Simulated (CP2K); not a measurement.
The O K edge of 2-carboxyfuran was computed by TDDFT (CP2K XAS_TDP, aug-cc-pVDZ, TDA) at these levels: PBEh(45%), PBEh(45%) + GW2X and PBEh(60%). The first three lines of O1 (bonded to C) with a strength over 0.0015, energy in eV and strength:

```csv
run,first,second,third
1,531.75 (0.035),535.88 (0.003),536.75 (0.002)
2,527.04 (0.035),531.17 (0.003),532.04 (0.002)
3,532.89 (0.041),538.04 (0.004),539.02 (0.005)
```

Which run is which?

Run 1: PBEh(45%) + GW2X (45 % exact exchange). Run 2: PBEh(45%) (45 % exact exchange). Run 3: PBEh(60%) (60 % exact exchange). Self-interaction lifts the core level, so the uncorrected lines rise with the share of exact exchange. The GW2X run keeps the spacings of its parent: 4.13 eV between the first two lines in run 1, 4.13 eV in run 2. Its shift is +4.71 eV, since the Kohn–Sham level at this share of exchange lies that far above the quasiparticle level.

Run times and hardware (CP2K, core-level spectrum, C5H4O3, 12 atoms, basis aug-cc-pVDZ), all on 2 threads of Arm Neoverse N1, shared host:

| level | runs | wall time |
| --- | --- | --- |
| PBEh(45%), all-electron | 2 | 67 s to 3.3 min each |
| PBEh(60%), all-electron | 1 | 3.3 min |

[Banner, clock and machine lines of the logs are left out without a mark of their own.]

[Logs are printed without paths, hosts, clocks, repeated set-up lines and the standing remarks that a program may print on its own settings, such as how far it seeks lower states.]

[Hosts, paths, dates, database ids (printed as entryN), source tags and the programs' standing remarks are cut or masked in the printed files.]
